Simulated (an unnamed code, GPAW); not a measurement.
**Cutoff, mesh and smearing for a 8-layer slab of Nb(100)**

How do cutoff, mesh, smearing and the dipole layer change the work function of a 8-layer slab of Nb(100)?

Program: GPAW 26.7.0 and the unnamed code. Level of theory: unnamed-code plane waves; slab in vacuum with a dipole correction, relaxation, in the first sound run; inputs show where later runs differ. Results are calculated unless marked as measured.

Most raw output is cut from this account.

### Step 1. Starting point

The cell holds 8 atoms: 8 Nb. Its edges and angles: a = 3.300 Å, b = 3.300 Å, c = 25.550 Å, α = 90.0°, β = 90.0°, γ = 90.0°. Vacuum lies along c.

### Step 2. Relaxing the atoms

The atoms are relaxed first, since the surface dipole, and with it the work function, follows the positions of the outer layers. The lowest 4 atoms are held at bulk positions and keep their forces.

Contents of input.yaml:

```yaml
crystal:
  lattice:
    - [3.3, 0.0, 0.0]
    - [0.0, 3.3, 0.0]
    - [0.0, 0.0, 25.55]
  atoms:
    - { symbol: Nb, position: [0.5, 0.5, 0.2739726027] }
    - { symbol: Nb, position: [0.0, 0.0, 0.3385518591] }
    - { symbol: Nb, position: [0.5, 0.5, 0.4031311155] }
    - { symbol: Nb, position: [0.0, 0.0, 0.4677103718] }
    - { symbol: Nb, position: [0.5, 0.5, 0.5322896282] }
    - { symbol: Nb, position: [0.0, 0.0, 0.5968688845] }
    - { symbol: Nb, position: [0.5, 0.5, 0.6614481409] }
    - { symbol: Nb, position: [0.0, 0.0, 0.7260273973] }
kpoints:
  mp_grid: { grid: [10, 10, 1] }
hamiltonian:
  xc: pbe
scf:
  occupations: { method: fermi_dirac, width: 0.1 }
efield:
  axis: 3
  dipole_correction: true
  ramp_width: 0.05
relax:
  f_tol: 0.02
  max_steps: 60
  constraints: [{ sites: [0, 1, 2, 3] }]
output:
  write_potential: true
  write_density: true
  volumetric_format: npy
```

Run with:

```
dft run input.yaml --threads 4 --pin off --max-ram 8192MiB --backend cpu --events-out ev --progress --plain --runs-dir out
```

Wall time 28 s (4 threads of Intel Xeon Platinum 8488C (Sapphire Rapids), shared host); peak memory 0.86 GiB.

The steps of the relaxation:

```csv
step,energy less that of the first step (eV),largest force component (eV/Å)
1,0.0000,1.0486
2,0.1173,1.8785
3,-0.1109,0.2954
4,-0.1150,0.1623
5,-0.1179,0.0039
6,-0.1179,0.0041
```

Relaxation step 2 was tried and not accepted.

Forces are held to the 8 operations that the run works with; a distortion that breaks them can't arise in this run.

The atoms that moved most (Å):

```csv
atom,dx,dy,dz,length
Nb8,0.000,0.000,-0.154,0.154
Nb7,0.000,0.000,0.038,0.038
Nb6,0.000,0.000,0.031,0.031
Nb5,0.000,0.000,-0.026,0.026
```

This step gave:

| Item | Value |
| --- | --- |
| free energy | -36415.1339 eV |
| smearing term TS | 0.3318 eV |
| symmetry operations | 8 |
| upper work function | 3.614 eV |
| lower work function | 3.735 eV |
| dipole along the normal | 0.007294 e·Å |
| dipole field | 0.004743 V/Å |
| vacuum level above | 11.25 eV |
| vacuum level below | 11.37 eV |

Electrostatic potential energy of an electron (with the applied field's), less the Fermi level, planar mean against z:

z (Å), electrostatic potential energy of an electron (with the applied field's), less the Fermi level, planar mean (eV) and a bar from the least value:
```
      0.0        3.7 ##############################
      0.5        3.7 ##############################
      1.0        3.7 ##############################
      1.5        3.7 ##############################
      2.0        3.7 ##############################
      2.5        3.7 ##############################
      3.0        3.7 ##############################
      3.5        3.7 ##############################
      4.0        3.7 ##############################
      4.5        3.5 ##############################
      5.0        3.2 #############################
      5.5        2.2 ###########################
      6.0       -0.7 #######################
      6.5       -8.9 ##########
      7.0      -14.9 
      7.5      -10.1 ########
      8.0       -7.9 ###########
      8.5      -14.0 #
      9.0      -12.0 #####
      9.5       -7.1 #############
     10.0      -12.6 ####
     10.5      -13.8 ##
     11.0       -7.6 ############
     11.5      -10.5 #######
     12.0      -14.5 #
     12.5       -9.3 #########
     13.0       -9.0 #########
     13.5      -14.5 #
     14.0      -10.7 #######
     14.5       -6.4 ##############
     15.0      -12.8 ###
     15.5      -13.6 ##
     16.0       -7.4 ############
     16.5      -10.7 #######
     17.0      -14.7 
     17.5      -10.9 #######
     18.0      -12.8 ###
     18.5      -14.6 
     19.0       -6.8 #############
     19.5        0.2 ########################
     20.0        2.4 ############################
     20.5        3.2 #############################
     21.0        3.5 ##############################
     21.5        3.6 ##############################
     22.0        3.6 ##############################
     22.5        3.6 ##############################
     23.0        3.6 ##############################
     23.5        3.6 ##############################
     24.0        3.6 ##############################
     24.5        3.6 ##############################
     25.0        3.6 ##############################
```

The valence density, planar mean oscillates, so the rows of the table below give means over windows of 1.56 Å about each position, cut where the curve ends. Its maxima inside the range that stand out by 2 % of the span (Å: e/Å³): 7.1: 0.933, 8.7: 0.958, 10.4: 0.955, 11.9: 0.961, 13.6: 0.955, 15.3: 0.953, 16.9: 0.975, 18.3: 0.958. Its minima: 7.8: 0.443, 9.5: 0.436, 11.1: 0.440, 12.8: 0.452, 14.5: 0.403, 16.0: 0.438, 17.7: 0.603.

Table of valence density, planar mean by z; means over each step:

```csv
z (Å),"valence density, planar mean (e/Å³)"
2.34,8.1e-5
3.90,0.00208
5.46,0.0582
7.02,0.695
8.58,0.741
10.14,0.736
11.70,0.734
13.26,0.734
14.82,0.696
16.38,0.719
17.94,0.802
19.50,0.200
21.06,0.00474
22.62,1.8e-4
24.18,6.7e-6
```

The relaxation lowered the energy of the cell by 0.118 eV.

### Step 3. Plane waves, PBE

With the geometry fixed, the planar mean of the potential gives the vacuum level on each side.

This step: GPAW, PAW setups; slab in vacuum (GPAW 26.7.0).

Contents of run.py:

```python
import json
import numpy as np
from ase import Atoms
from gpaw import GPAW, PW

slab = Atoms(
    ['Nb', 'Nb', 'Nb', 'Nb', 'Nb', 'Nb', 'Nb', 'Nb'],
    positions=[
        [1.65000, 1.65000, 7.00000],
        [0.00000, 0.00000, 8.65000],
        [1.65000, 1.65000, 10.30000],
        [0.00000, 0.00000, 11.95000],
        [1.65000, 1.65000, 13.57433],
        [-0.00000, 0.00000, 15.28077],
        [1.65000, 1.65000, 16.93759],
        [-0.00000, 0.00000, 18.39618]],
    cell=[[3.3, 0.0, 0.0], [0.0, 3.3, 0.0], [0.0, 0.0, 25.55]],
    pbc=[True, True, False])

slab.calc = GPAW(mode=PW(400), xc='PBE', kpts={'size': (10, 10, 1), 'gamma': True},
                 occupations={'name': 'fermi-dirac', 'width': 0.1}, nbands='140%',
                 convergence={'density': 1e-05}, maxiter=200,
                 poissonsolver={'dipolelayer': 'xy'},
                 symmetry={'tolerance': 1e-3}, txt='slab.txt')
result = {}
energy = slab.get_potential_energy()
fermi = slab.calc.get_fermi_level()
v = slab.calc.get_electrostatic_potential().mean((0, 1)) - fermi
n = slab.calc.get_pseudo_density().mean((0, 1))
L = slab.cell[2, 2]
z = np.arange(len(v)) * L / len(v)
low, high = slab.positions[:, 2].min(), slab.positions[:, 2].max()
below, above = np.interp([low - 4.8, high + 4.8], z, v)
slopes = [np.interp(x, z, np.gradient(v, z)) for x in (low - 4.8, high + 4.8)]
eps = np.array([[slab.calc.get_eigenvalues(k, s) for k in range(len(slab.calc.get_ibz_k_points()))]
                for s in range(slab.calc.get_number_of_spins())]) - fermi
top, bottom = eps[eps < 0].max(), eps[eps > 0].min()
dipole = slab.get_dipole_moment()[2]
print(f'energy {energy:.4f} eV, Fermi level {fermi:.4f} eV, dipole {dipole:.5f} e A')
print(f'potential 4.8 A off the faces, from the Fermi level: lower {below:.4f} eV, upper {above:.4f} eV')
print(f'slope of the potential there: lower {slopes[0]:.5f}, upper {slopes[1]:.5f} eV/A')
print(f'nearest levels on the mesh: {top:.4f} and {bottom:.4f} eV')
print('magnetic moment', round(slab.get_magnetic_moment(), 3))
result.update(energy=energy, fermi=fermi, dipole=dipole, below=below, above=above, slopes=slopes, edges=[top, bottom],
              z=z.tolist(), v=v.tolist(), n=n.tolist(), positions=slab.positions.tolist(),
              forces=slab.get_forces(apply_constraint=False).tolist(), moments=slab.get_magnetic_moments().tolist())
json.dump(result, open('result.json', 'w'))
```

Run with:

```
OMP_NUM_THREADS=1 OPENBLAS_NUM_THREADS=1 python run.py
```

Numbers from this step:

- dipole along the normal: 0.007319 e·Å
- levels nearest the Fermi level on the mesh: -0.03361, 0.001454 eV from the Fermi level
- upper work function: 3.618 eV
- lower work function: 3.740 eV

The electrostatic potential energy of an electron (without an applied field's), less the Fermi level, planar mean oscillates, so the rows of the table below give means over windows of 1.6 Å about each position, cut where the curve ends. Its maxima inside the range that stand out by 2 % of the span (Å: eV): 7.9: -6.36, 9.5: -6.35, 11.2: -6.39, 12.8: -6.60, 14.5: -5.68, 16.1: -6.32, 17.7: -9.24. Its minima: 7.0: -17.4, 8.6: -17.0, 10.3: -17.1, 11.9: -17.0, 13.5: -16.9, 15.3: -17.0, 16.9: -17.2, 18.4: -17.5.

Electrostatic potential energy of an electron (without an applied field's), less the Fermi level, planar mean against z; means over each step:

```csv
z (Å),"electrostatic potential energy of an electron (without an applied field's), less the Fermi level, planar mean (eV)"
0.80,3.73
2.40,3.74
4.00,3.63
5.60,0.803
7.20,-11.6
8.80,-11.5
10.40,-11.6
12.00,-11.6
13.60,-11.5
15.20,-11.5
16.80,-11.9
18.40,-11.9
20.00,1.79
21.60,3.56
23.20,3.62
24.80,3.62
```

The pseudo valence density, planar mean oscillates, so the rows of the table below give means over windows of 1.7 Å about each position, cut where the curve ends. Its maxima inside the range that stand out by 2 % of the span (Å: e/Å³): 7.0: 1.13, 8.7: 1.13, 10.2: 1.13, 11.9: 1.16, 13.6: 1.14, 15.3: 1.14, 17.0: 1.14, 18.3: 1.12. Its minima: 7.9: 0.413, 9.4: 0.414, 11.1: 0.402, 12.8: 0.412, 14.5: 0.374, 16.2: 0.403, 17.7: 0.515.

Pseudo valence density, planar mean against z; means over each step:

```csv
z (Å),"pseudo valence density, planar mean (e/Å³)"
0.85,3.9e-6
2.55,1.4e-4
4.25,0.00459
5.95,0.228
7.65,0.727
9.35,0.733
11.05,0.734
12.75,0.750
14.45,0.700
16.15,0.733
17.85,0.825
19.55,0.179
21.25,0.00351
22.95,9.9e-5
```

Force by atom:

```csv
atom,x (eV/Å),y (eV/Å),z (eV/Å),size
Nb1,0.00,0.00,1.12,1.12
Nb2,0.00,0.00,-0.99,0.99
Nb3,0.00,0.00,-0.47,0.47
Nb4,0.00,0.00,0.38,0.38
Nb5,0.00,0.00,0.00,0.00
Nb6,0.00,0.00,0.00,0.00
Nb7,0.00,0.00,0.00,0.00
Nb8,0.00,0.00,-0.04,0.04
```

The potential is flat to 0.004 eV/Å where it is read, so the vacuum is wide enough. The geometry is the other program's minimum; here the largest force on a free atom is 0.045 eV/Å.

### Step 4. Cutoff 200

The cutoff limits how sharply the smooth valence waves can vary, which tells mostly near the atoms.

Changes to run.py since step 3:

```diff
@@ -19,3 +19,3 @@
 
-slab.calc = GPAW(mode=PW(400), xc='PBE', kpts={'size': (10, 10, 1), 'gamma': True},
+slab.calc = GPAW(mode=PW(200), xc='PBE', kpts={'size': (10, 10, 1), 'gamma': True},
                  occupations={'name': 'fermi-dirac', 'width': 0.1}, nbands='140%',
```

The run finished. A setting was moved off its sound value on purpose, so it serves as a test and not as the result.

The fault put into the input: a cutoff under that of the base run: the energy of the cell lies 3.7 eV from the base value (ecut = 200).

The two runs compared:

```csv
quantity,this run,sound run,difference
dipole along the normal (e·Å),0.0069648,0.0073189,-3.5e-4
upper work function (eV),3.6244,3.6181,0.00635
lower work function (eV),3.7493,3.7401,0.00912
```

### Step 5. Cutoff 300

Changes to run.py since step 4:

```diff
@@ -19,3 +19,3 @@
 
-slab.calc = GPAW(mode=PW(200), xc='PBE', kpts={'size': (10, 10, 1), 'gamma': True},
+slab.calc = GPAW(mode=PW(300), xc='PBE', kpts={'size': (10, 10, 1), 'gamma': True},
                  occupations={'name': 'fermi-dirac', 'width': 0.1}, nbands='140%',
```

The run finished. A setting was moved off its sound value on purpose, so it serves as a test and not as the result.

The fault put into the input: a cutoff under that of the base run: the energy of the cell lies 0.61 eV from the base value (ecut = 300).

Side by side:

```csv
quantity,this run,sound run,difference
dipole along the normal (e·Å),0.0074227,0.0073189,1.0e-4
upper work function (eV),3.6215,3.6181,0.00344
lower work function (eV),3.7435,3.7401,0.00341
```

### Step 6. Cutoff 700: ecut = 700

Changes to run.py since step 5:

```diff
@@ -19,3 +19,3 @@
 
-slab.calc = GPAW(mode=PW(300), xc='PBE', kpts={'size': (10, 10, 1), 'gamma': True},
+slab.calc = GPAW(mode=PW(700), xc='PBE', kpts={'size': (10, 10, 1), 'gamma': True},
                  occupations={'name': 'fermi-dirac', 'width': 0.1}, nbands='140%',
```

This step gave:

```yaml
dipole_along_the_normal: 0.007361 e·Å
levels_nearest_the_fermi_level_on_the_mesh: -0.03380, 0.001737 eV from the Fermi level
```

The electrostatic potential energy of an electron (without an applied field's), less the Fermi level, planar mean oscillates, so the rows of the table below give means over windows of 1.68 Å about each position, cut where the curve ends. Its maxima inside the range that stand out by 2 % of the span (Å: eV): 7.8: -6.31, 9.5: -6.37, 11.1: -6.33, 12.8: -6.60, 14.5: -5.62, 16.1: -6.28, 17.6: -9.24. Its minima: 6.9: -17.2, 8.6: -17.0, 10.3: -17.1, 12.0: -17.0, 13.6: -17.0, 15.3: -17.1, 16.9: -17.2, 18.4: -17.6.

Table of electrostatic potential energy of an electron (without an applied field's), less the Fermi level, planar mean by z; means over each step:

z (Å), electrostatic potential energy of an electron (without an applied field's), less the Fermi level, planar mean (eV) and a bar from the least value:
```
     0.84        3.7 ##############################
     2.52        3.7 ##############################
     4.20        3.6 ##############################
     5.88       -1.6 #####################
     7.56      -11.6 ####
     9.24      -11.5 ####
    10.92      -11.5 ####
    12.60      -11.7 ####
    14.28      -10.9 #####
    15.96      -11.5 ####
    17.64      -13.8 
    19.32       -3.7 #################
    21.00        3.4 #############################
    22.68        3.6 ##############################
    24.36        3.6 ##############################
```

The pseudo valence density, planar mean oscillates, so the rows of the table below give means over windows of 1.6 Å about each position, cut where the curve ends. Its maxima inside the range that stand out by 2 % of the span (Å: e/Å³): 7.0: 1.13, 8.6: 1.15, 10.2: 1.13, 12.0: 1.16, 13.6: 1.16, 15.3: 1.14, 16.9: 1.18, 18.4: 1.15. Its minima: 7.8: 0.407, 9.4: 0.402, 11.2: 0.402, 12.8: 0.412, 14.4: 0.375, 16.1: 0.395, 17.7: 0.518.

Pseudo valence density, planar mean against z; means over each step:

z (Å), pseudo valence density, planar mean (e/Å³) and a bar:
```
     2.40       0.00 
     4.00       0.00 
     5.60       0.08 ###
     7.20       0.71 ############################
     8.80       0.73 #############################
    10.40       0.73 #############################
    12.00       0.74 #############################
    13.60       0.73 #############################
    15.20       0.72 #############################
    16.80       0.76 ##############################
    18.40       0.71 ############################
    20.00       0.05 ##
    21.60       0.00 
    23.20       0.00
```

Force by atom:

```csv
atom,x (eV/Å),y (eV/Å),z (eV/Å),size
Nb1,0.00,0.00,1.12,1.12
Nb2,0.00,0.00,-0.99,0.99
Nb3,0.00,0.00,-0.47,0.47
Nb4,0.00,0.00,0.39,0.39
Nb5,0.00,0.00,0.00,0.00
Nb6,0.00,0.00,0.00,0.00
Nb7,0.00,0.00,0.00,0.00
Nb8,0.00,0.00,-0.05,0.05
```

The upper face's work function is 3.618 eV, against 3.618 eV in the first plane-wave PBE run at this geometry.

### Step 7. K mesh 3×3

The mesh in the plane samples the bands: a metal's Fermi level needs it dense, and band edges must lie on it.

Changes to run.py since step 6:

```diff
@@ -19,3 +19,3 @@
 
-slab.calc = GPAW(mode=PW(700), xc='PBE', kpts={'size': (10, 10, 1), 'gamma': True},
+slab.calc = GPAW(mode=PW(400), xc='PBE', kpts={'size': (3, 3, 1), 'gamma': True},
                  occupations={'name': 'fermi-dirac', 'width': 0.1}, nbands='140%',
```

The run finished with changed settings (kpts = [3, 3]); it serves as a test.

Side by side:

```csv
quantity,this run,sound run,difference
dipole along the normal (e·Å),0.0066470,0.0073189,-6.7e-4
upper work function (eV),3.6569,3.6181,0.0388
lower work function (eV),3.7677,3.7401,0.0275
```

One result that differs is the upper work function, 3.66 eV against 3.62 eV.

### Step 8. K mesh 6×6

Changes to run.py since step 7:

```diff
@@ -19,3 +19,3 @@
 
-slab.calc = GPAW(mode=PW(400), xc='PBE', kpts={'size': (3, 3, 1), 'gamma': True},
+slab.calc = GPAW(mode=PW(400), xc='PBE', kpts={'size': (6, 6, 1), 'gamma': True},
                  occupations={'name': 'fermi-dirac', 'width': 0.1}, nbands='140%',
```

The run finished with changed settings (kpts = [6, 6]); it serves as a test.

The two runs compared:

```csv
quantity,this run,sound run,difference
dipole along the normal (e·Å),0.0067592,0.0073189,-5.6e-4
upper work function (eV),3.6260,3.6181,0.00793
lower work function (eV),3.7388,3.7401,-0.00137
```

### Step 9. K mesh 15×15: kpts = [15, 15]

Changes to run.py since step 8:

```diff
@@ -19,3 +19,3 @@
 
-slab.calc = GPAW(mode=PW(400), xc='PBE', kpts={'size': (6, 6, 1), 'gamma': True},
+slab.calc = GPAW(mode=PW(400), xc='PBE', kpts={'size': (15, 15, 1), 'gamma': True},
                  occupations={'name': 'fermi-dirac', 'width': 0.1}, nbands='140%',
```

Numbers from this step:

```yaml
dipole_along_the_normal: 0.007523 e·Å
levels_nearest_the_fermi_level_on_the_mesh: -0.009714, 1.74e-4 eV from the Fermi level
upper_work_function: 3.613 eV
lower_work_function: 3.738 eV
```

The electrostatic potential energy of an electron (without an applied field's), less the Fermi level, planar mean oscillates, so the rows of the table below give means over windows of 1.6 Å about each position, cut where the curve ends. Its maxima inside the range that stand out by 2 % of the span (Å: eV): 7.9: -6.36, 9.5: -6.36, 11.2: -6.40, 12.8: -6.61, 14.5: -5.70, 16.1: -6.33, 17.7: -9.25. Its minima: 7.0: -17.4, 8.6: -17.0, 10.3: -17.1, 11.9: -17.0, 13.5: -16.9, 15.3: -17.0, 16.9: -17.2, 18.4: -17.5.

Electrostatic potential energy of an electron (without an applied field's), less the Fermi level, planar mean against z; means over each step:

```csv
z (Å),"electrostatic potential energy of an electron (without an applied field's), less the Fermi level, planar mean (eV)"
0.80,3.73
2.40,3.74
4.00,3.63
5.60,0.800
7.20,-11.6
8.80,-11.5
10.40,-11.6
12.00,-11.6
13.60,-11.5
15.20,-11.5
16.80,-11.9
18.40,-11.9
20.00,1.79
21.60,3.55
23.20,3.61
24.80,3.62
```

The upper face's work function is 3.613 eV, against 3.618 eV in the first plane-wave PBE run at this geometry.

[end of part 1 of 2]

[Logs are printed without paths, hosts, clocks, repeated set-up lines and the standing remarks that a program may print on its own settings, such as how far it seeks lower states.]

[Hosts, paths, dates, database ids (printed as entryN), source tags and the programs' standing remarks are cut or masked in the printed files.]
